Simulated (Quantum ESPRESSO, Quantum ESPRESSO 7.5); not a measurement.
## 1T-SnS2, 1 layer: a series in biaxial strain

What law, if any, do the results for 1T-SnS2, 1 layer follow against biaxial strain?

Method: plane-wave DFT, PBE, GBRV ultrasoft pseudopotentials, in Quantum ESPRESSO 7.5.

## 1. Set-up

The cell holds 3 atoms: 2 S and 1 Sn. Its edges and angles: a = 3.700 Å, b = 3.700 Å, c = 16.815 Å, α = 90.0°, β = 90.0°, γ = 120.0°. It derives from SnS2. Vacuum lies along c.

As a file:

```cif
data_structure
_symmetry_space_group_name_H-M 'P 1'
_symmetry_Int_Tables_number 1
_cell_length_a 3.7000
_cell_length_b 3.7000
_cell_length_c 16.8152
_cell_angle_alpha 90.000
_cell_angle_beta 90.000
_cell_angle_gamma 120.000
_cell_volume 199.36
loop_
_atom_site_label
_atom_site_type_symbol
_atom_site_fract_x
_atom_site_fract_y
_atom_site_fract_z
_atom_site_occupancy
S1 S 0.66667 0.33333 0.44603 1
Sn2 Sn 0.00000 0.00000 0.50000 1
S3 S 0.33333 0.66667 0.55397 1
```

Set-up: Cell and atoms are first relaxed; each strained cell is then held and the atoms relax in it. A periodic run with 15 Å of vacuum in the starting cell gives the vacuum levels, and bands follow along a path.

Members -2, -1, 0, 1 and 2 took the same steps and show in the table alone.

## 2. Relaxing cell and ions of the reference

What the set-up leaves free in this member is relaxed.

ref.relax.in reads:

```
&control
  prefix = 'ref.relax'
  outdir = './out'
  pseudo_dir = './pseudo'
  nstep = 80
  forc_conv_thr = 0.0004
  calculation = 'vc-relax'
  etot_conv_thr = 1e-06
/
&system
  ibrav = 0
  nat = 3
  ntyp = 2
  ecutwfc = 50
  ecutrho = 250
  occupations = 'smearing'
  smearing = 'fd'
  degauss = 0.004
/
&electrons
  conv_thr = 1e-09
  mixing_beta = 0.4
  electron_maxstep = 120
  mixing_mode = 'plain'
/
&ions
/
&cell
  cell_dofree = '2Dxy'
  press_conv_thr = 0.3
/
ATOMIC_SPECIES
  S   32.0600  s_pbe_v1.4.uspp.F.UPF
  Sn  118.7100  sn_pbe_v1.4.uspp.F.UPF
CELL_PARAMETERS angstrom
  3.70000000000000 0.00000000000000 0.00000000000000
  -1.85000000000000 3.20429399400242 0.00000000000000
  0.00000000000000 0.00000000000000 16.81516684265295
ATOMIC_POSITIONS crystal
  S   0.666666666700 0.333333333300 0.446025904481
  Sn  0.000000000000 0.000000000000 0.500000000000
  S   0.333333333300 0.666666666700 0.553974095519
K_POINTS automatic
  12 12 1 0 0 0
```

Command:

```sh
$ OMP_NUM_THREADS=1 mpirun -n 4 pw.x -nk 4 -in ref.relax.in > ref.relax.out
```

Log:

```text
Program PWSCF v.7.5 starts
[citation notice left out]

     Parallel version (MPI & OpenMP), running on       4 processor cores
     Number of MPI processes:                 4
     Threads/MPI process:                     1

     MPI processes distributed on     1 nodes
[...]
Current dimensions of program PWSCF are:
     Max number of different atomic species (ntypx) = 10
     Max number of k-points (npk) =  40000
     Max angular momentum in pseudopotentials (lmaxx) =  4
     Message from routine setup:
     using ibrav=0 with symmetry is DISCOURAGED, use correct ibrav instead

     K-points division:     npool     =       4
     Subspace diagonalization in iterative solution of the eigenvalue problem:
     a serial algorithm will be used

     G-vector sticks info
     --------------------
     sticks:   dense  smooth     PW     G-vecs:    dense   smooth      PW
     Sum         847     673    199                89997    64367   10319

     Using Slab Decomposition

     bravais-lattice index     =            0
     lattice parameter (alat)  =       6.9920  a.u.
     unit-cell volume          =    1345.3394 (a.u.)^3
     number of atoms/cell      =            3
     number of atomic types    =            2
     number of electrons       =        26.00
     number of Kohn-Sham states=           17
     kinetic-energy cutoff     =      50.0000  Ry
     charge density cutoff     =     250.0000  Ry
     scf convergence threshold =      1.0E-09
     mixing beta               =       0.4000
     number of iterations used =            8  plain     mixing
     energy convergence thresh.=      1.0E-06
     force convergence thresh. =      4.0E-04
     press convergence thresh. =      3.0E-01
     Exchange-correlation=  SLA  PW   PBX  PBC
                           (   1   4   3   4   0   0   0)
     nstep                     =           80

     celldm(1)=   6.991987  celldm(2)=   0.000000  celldm(3)=   0.000000
     celldm(4)=   0.000000  celldm(5)=   0.000000  celldm(6)=   0.000000

     crystal axes: (cart. coord. in units of alat)
               a(1) = (   1.000000   0.000000   0.000000 )
               a(2) = (  -0.500000   0.866025   0.000000 )
               a(3) = (   0.000000   0.000000   4.544640 )

     reciprocal axes: (cart. coord. in units 2 pi/alat)
               b(1) = (  1.000000  0.577350 -0.000000 )
               b(2) = (  0.000000  1.154701  0.000000 )
               b(3) = (  0.000000 -0.000000  0.220039 )

     PseudoPot. # 1 for S  read from file:
     ./pseudo/s_pbe_v1.4.uspp.F.UPF
     Pseudo is Ultrasoft + core correction, Zval =  6.0
     Generated by new atomic code, or converted to UPF format
     Using radial grid of  907 points,  6 beta functions with:
                l(1) =   0
                l(2) =   0
                l(3) =   1
                l(4) =   1
                l(5) =   2
                l(6) =   2
     Q(r) pseudized with  8 coefficients,  rinner =    1.300   1.300   1.300
                                                       1.300   1.300

     PseudoPot. # 2 for Sn read from file:
     ./pseudo/sn_pbe_v1.4.uspp.F.UPF
     Pseudo is Ultrasoft + core correction, Zval = 14.0
     Generated by new atomic code, or converted to UPF format
     Using radial grid of  891 points,  6 beta functions with:
                l(1) =   0
                l(2) =   0
                l(3) =   1
                l(4) =   1
                l(5) =   2
                l(6) =   2
     Q(r) pseudized with  8 coefficients,  rinner =    1.350   1.350   1.350
                                                       1.350   1.350

     atomic species   valence    mass     pseudopotential
     S                 6.00    32.06000     S ( 1.00)
     Sn               14.00   118.71000     Sn( 1.00)

     12 Sym. Ops., with inversion, found

   Cartesian axes

     site n.     atom                  positions (alat units)
         1        S      tau(   1) = (   0.5000000   0.2886751   2.0270270  )
         2        Sn     tau(   2) = (   0.0000000   0.0000000   2.2723198  )
         3        S      tau(   3) = (  -0.0000000   0.5773503   2.5176127  )

     number of k points=    19  Fermi-Dirac smearing, width (Ry)=  0.0040
                       cart. coord. in units 2pi/alat
        k(    1) = (   0.0000000   0.0000000   0.0000000), wk =   0.0138889
        k(    2) = (   0.0000000   0.0962250   0.0000000), wk =   0.0833333
        k(    3) = (   0.0000000   0.1924501   0.0000000), wk =   0.0833333
        k(    4) = (   0.0000000   0.2886751   0.0000000), wk =   0.0833333
        k(    5) = (   0.0000000   0.3849002   0.0000000), wk =   0.0833333
        k(    6) = (   0.0000000   0.4811252   0.0000000), wk =   0.0833333
        k(    7) = (   0.0000000  -0.5773503   0.0000000), wk =   0.0416667
        k(    8) = (   0.0833333   0.1443376   0.0000000), wk =   0.0833333
        k(    9) = (   0.0833333   0.2405626   0.0000000), wk =   0.1666667
        k(   10) = (   0.0833333   0.3367877   0.0000000), wk =   0.1666667
[...]
k(   19) = (   0.3333333   0.5773503   0.0000000), wk =   0.0277778

     Dense  grid:    89997 G-vectors     FFT dimensions: (  36,  36, 160)

     Smooth grid:    64367 G-vectors     FFT dimensions: (  32,  32, 144)

     Estimated max dynamical RAM per process >     147.93 MB

     Estimated total dynamical RAM >     525.80 MB

     Check: negative core charge=   -0.000001

     Initial potential from superposition of free atoms

     starting charge      24.9999, renormalised to      26.0000

     negative rho (up, down):  1.648E-04 0.000E+00
     Starting wfcs are   17 randomized atomic wfcs

     total cpu time spent up to now is        3.8 secs

     per-process dynamical memory:    71.2 Mb

     Self-consistent Calculation

     iteration #  1     ecut=    50.00 Ry     beta= 0.40
     Davidson diagonalization with overlap
     ethr =  1.00E-02,  avg # of iterations =  6.4

     negative rho (up, down):  1.065E-04 0.000E+00

     total cpu time spent up to now is        6.1 secs

     total energy              =    -207.15218833 Ry
     estimated scf accuracy    <       0.60188419 Ry

     iteration #  2     ecut=    50.00 Ry     beta= 0.40
[...]
negative rho (up, down):  1.633E-04 0.000E+00

[...]
total energy              =    -207.24503931 Ry
     estimated scf accuracy    <       0.04073970 Ry

     iteration #  3     ecut=    50.00 Ry     beta= 0.40
[...]
negative rho (up, down):  2.111E-04 0.000E+00

[...]
negative rho (up, down):  3.196E-04 0.000E+00
          total   stress  (Ry/bohr**3)                   (kbar)     P=       62.63
   0.00044053  -0.00000000   0.00000000           64.80       -0.00        0.00
  -0.00000000   0.00044053   0.00000000           -0.00       64.80        0.00
   0.00000000   0.00000000   0.00039609            0.00        0.00       58.27

     Energy error            =      1.4E-01 Ry
     Gradient error          =      1.5E-01 Ry/Bohr
     Cell gradient error     =      6.5E+01 kbar

     number of scf cycles    =   2
     number of bfgs steps    =   1

     enthalpy           old  =    -207.2577042831 Ry
     enthalpy           new  =    -207.4010959773 Ry

     CASE: enthalpy          _new < enthalpy          _old

     new trust radius        =       0.2656592844 bohr
     new conv_thr            =       0.0000000010 Ry

     new unit-cell volume =   1471.26181 a.u.^3 (   218.01851 Ang^3 )
     density =      1.39253 g/cm^3

CELL_PARAMETERS (angstrom)
   3.869285480  -0.000000000   0.000000000
  -1.934642740   3.350899520   0.000000000
   0.000000000   0.000000000  16.815166843

ATOMIC_POSITIONS (crystal)
S                0.6666666667        0.3333333333        0.4300652182
Sn              -0.0000000000       -0.0000000000        0.5000000000
S                0.3333333333        0.6666666667        0.5699347818

[...]
NEW-OLD atomic charge density approx. for the potential
     New effective cutoffs (rho, wfc):  247.95   49.80

     Check: negative core charge=   -0.000001

     negative rho (up, down):  3.335E-04 0.000E+00

     total cpu time spent up to now is       49.2 secs

     per-process dynamical memory:    76.7 Mb

     Self-consistent Calculation

     iteration #  1     ecut=    50.00 Ry     beta= 0.40
     Davidson diagonalization with overlap
     ethr =  1.00E-06,  avg # of iterations = 16.9

     negative rho (up, down):  3.201E-04 0.000E+00

     total cpu time spent up to now is       53.6 secs

     total energy              =    -207.47473095 Ry
     estimated scf accuracy    <       0.00477084 Ry

[...]
iteration #  9     ecut=    50.00 Ry     beta= 0.40
[...]
negative rho (up, down):  3.217E-04 0.000E+00

[...]
End of self-consistent calculation

[...]
the Fermi energy is    -1.7765 ev

!    total energy              =    -207.47566381 Ry
     estimated scf accuracy    <          2.9E-10 Ry
     smearing contrib. (-TS)   =      -0.00000007 Ry
     internal energy E=F+TS    =    -207.47566374 Ry

     The total energy is F=E-TS. E is the sum of the following terms:
     one-electron contribution =    -681.15813912 Ry
     hartree contribution      =     346.98922575 Ry
     xc contribution           =     -60.04983028 Ry
     ewald contribution        =     186.74307990 Ry

     convergence has been achieved in   9 iterations

     negative rho (up, down):  3.217E-04 0.000E+00

     Forces acting on atoms (cartesian axes, Ry/au):

     atom    1 type  1   force =     0.00000000    0.00000000   -0.08006162
     atom    2 type  2   force =     0.00000000    0.00000000    0.00000000
     atom    3 type  1   force =     0.00000000    0.00000000    0.08006162

     Total force =     0.113224     Total SCF correction =     0.000046

     Computing stress (Cartesian axis) and pressure

     negative rho (up, down):  3.217E-04 0.000E+00
          total   stress  (Ry/bohr**3)                   (kbar)     P=       19.01
   0.00008237  -0.00000000   0.00000000           12.12       -0.00        0.00
  -0.00000000   0.00008237   0.00000000           -0.00       12.12        0.00
   0.00000000   0.00000000   0.00022303            0.00        0.00       32.81

     Energy error            =      7.5E-02 Ry
     Gradient error          =      8.0E-02 Ry/Bohr
     Cell gradient error     =      1.2E+01 kbar

     number of scf cycles    =   3
     number of bfgs steps    =   2

     enthalpy           old  =    -207.4010959773 Ry
     enthalpy           new  =    -207.4756638094 Ry

     CASE: enthalpy          _new < enthalpy          _old

     new trust radius        =       0.2499155891 bohr
     new conv_thr            =       0.0000000010 Ry

     new unit-cell volume =   1505.57561 a.u.^3 (   223.10329 Ang^3 )
     density =      1.36079 g/cm^3

CELL_PARAMETERS (angstrom)
   3.914146517  -0.000000000   0.000000000
  -1.957073259   3.389750318   0.000000000
   0.000000000   0.000000000  16.815166843

ATOMIC_POSITIONS (crystal)
S                0.6666666667        0.3333333333        0.4222003165
Sn               0.0000000000        0.0000000000        0.5000000000
S                0.3333333333        0.6666666667        0.5777996835

[...]
NEW-OLD atomic charge density approx. for the potential
     New effective cutoffs (rho, wfc):  247.86   49.76

     negative rho (up, down):  3.262E-04 0.000E+00

     total cpu time spent up to now is       70.6 secs

     per-process dynamical memory:    76.7 Mb

[...]
!    total energy              =    -207.50208807 Ry
[...]
Total force =     0.040976     Total SCF correction =     0.000036
[...]
number of bfgs steps    =   3
[...]
new trust radius        =       0.1049617374 bohr
[...]
!    total energy              =    -207.50623061 Ry
[...]
Total force =     0.016537     Total SCF correction =     0.000000
[...]
number of bfgs steps    =   4
[...]
new trust radius        =       0.0832881425 bohr
[...]
!    total energy              =    -207.50933181 Ry
[...]
Total force =     0.000286     Total SCF correction =     0.000036
[...]
number of bfgs steps    =   5
[...]
new trust radius        =       0.0916169568 bohr
[...]
!    total energy              =    -207.51375153 Ry
[...]
Total force =     0.014427     Total SCF correction =     0.000001
[...]
number of bfgs steps    =   6
[...]
new trust radius        =       0.1374254352 bohr
[...]
!    total energy              =    -207.51878876 Ry
[...]
Total force =     0.024157     Total SCF correction =     0.000034
[...]
number of bfgs steps    =   7
[...]
new trust radius        =       0.2050580467 bohr
[...]
!    total energy              =    -207.52319205 Ry
[...]
Total force =     0.019305     Total SCF correction =     0.000012
[...]
number of bfgs steps    =   8
[...]
new trust radius        =       0.0442302905 bohr
[...]
!    total energy              =    -207.52401867 Ry
[...]
Total force =     0.005093     Total SCF correction =     0.000017
[...]
number of bfgs steps    =   9
[...]
new trust radius        =       0.0204181030 bohr
[...]
!    total energy              =    -207.52408583 Ry
[...]
Total force =     0.000196     Total SCF correction =     0.000018
[...]
number of bfgs steps    =  10
[...]
new trust radius        =       0.0013230561 bohr
[...]
Self-consistent Calculation

     iteration #  1     ecut=    50.00 Ry     beta= 0.40
[...]
Diagonalizing with lowered threshold

[...]
negative rho (up, down):  2.115E-04 0.000E+00

[...]
total
[key lines of the parts left out:]
the Fermi energy is    -1.4425 ev
convergence has been achieved in   7 iterations
```

Run time: 4.3 min. Hardware: 4 MPI ranks of Intel Xeon at 2.70GHz, shared host; peak memory 0.71 GiB; 17 min of CPU time.

The steps of the relaxation:

```csv
step,energy less that of the first step (eV),largest force (eV/Å),volume (Å³)
1,0.0000,6.2094,199.36
2,-1.9509,3.8731,209.70
3,-2.9655,2.0585,218.02
4,-3.3250,0.7450,223.10
5,-3.3814,0.3006,223.26
6,-3.4236,0.0052,221.22
7,-3.4837,0.2623,216.21
8,-3.5522,0.4392,208.50
9,-3.6121,0.3510,197.26
10,-3.6234,0.0926,196.61
11,-3.6243,0.0036,197.15
12,-3.6243,0.0001,197.08
13,-3.6198,0.0002,197.08
```

```csv
cell as run,before,after,change
a (Å),3.700,3.679,-0.6 %
b (Å),3.700,3.679,-0.6 %
```

The atoms that moved most (Å, along periodic axes as changes of fractional coordinates times the final cell, across vacuum about the mean position):

```csv
atom,dx,dy,dz,length
S3,0.000,0.000,0.579,0.579
S1,0.000,0.000,-0.579,0.579
```

The relaxed structure:

```cif
data_structure
_symmetry_space_group_name_H-M 'P 1'
_symmetry_Int_Tables_number 1
_cell_length_a 3.6788
_cell_length_b 3.6788
_cell_length_c 16.8152
_cell_angle_alpha 90.000
_cell_angle_beta 90.000
_cell_angle_gamma 120.000
_cell_volume 197.08
loop_
_atom_site_label
_atom_site_type_symbol
_atom_site_fract_x
_atom_site_fract_y
_atom_site_fract_z
_atom_site_occupancy
S1 S 0.66667 0.33333 0.41162 1
Sn2 Sn 0.00000 0.00000 0.50000 1
S3 S 0.33333 0.66667 0.58838 1
```

 The last row is no step: it is a fresh SCF in the final cell with a new plane-wave basis, +5 meV from the row before.

This step gave:

| Quantity | Value |
| --- | --- |
| free energy | -2823.5045 eV |
| Fermi energy | -1.440 eV |

(Part 1 of 6 ends here.)

[Logs are printed without paths, hosts, clocks, repeated set-up lines and the standing remarks that a program may print on its own settings, such as how far it seeks lower states.]

[Hosts, paths, dates, database ids (printed as entryN), source tags and the programs' standing remarks are cut or masked in the printed files.]

[Maps of the electrostatic potential energy from the unnamed code leave out the sawtooth potential of an applied field or a dipole correction, so their vacuum need not be flat; planar profiles and work functions include it.]
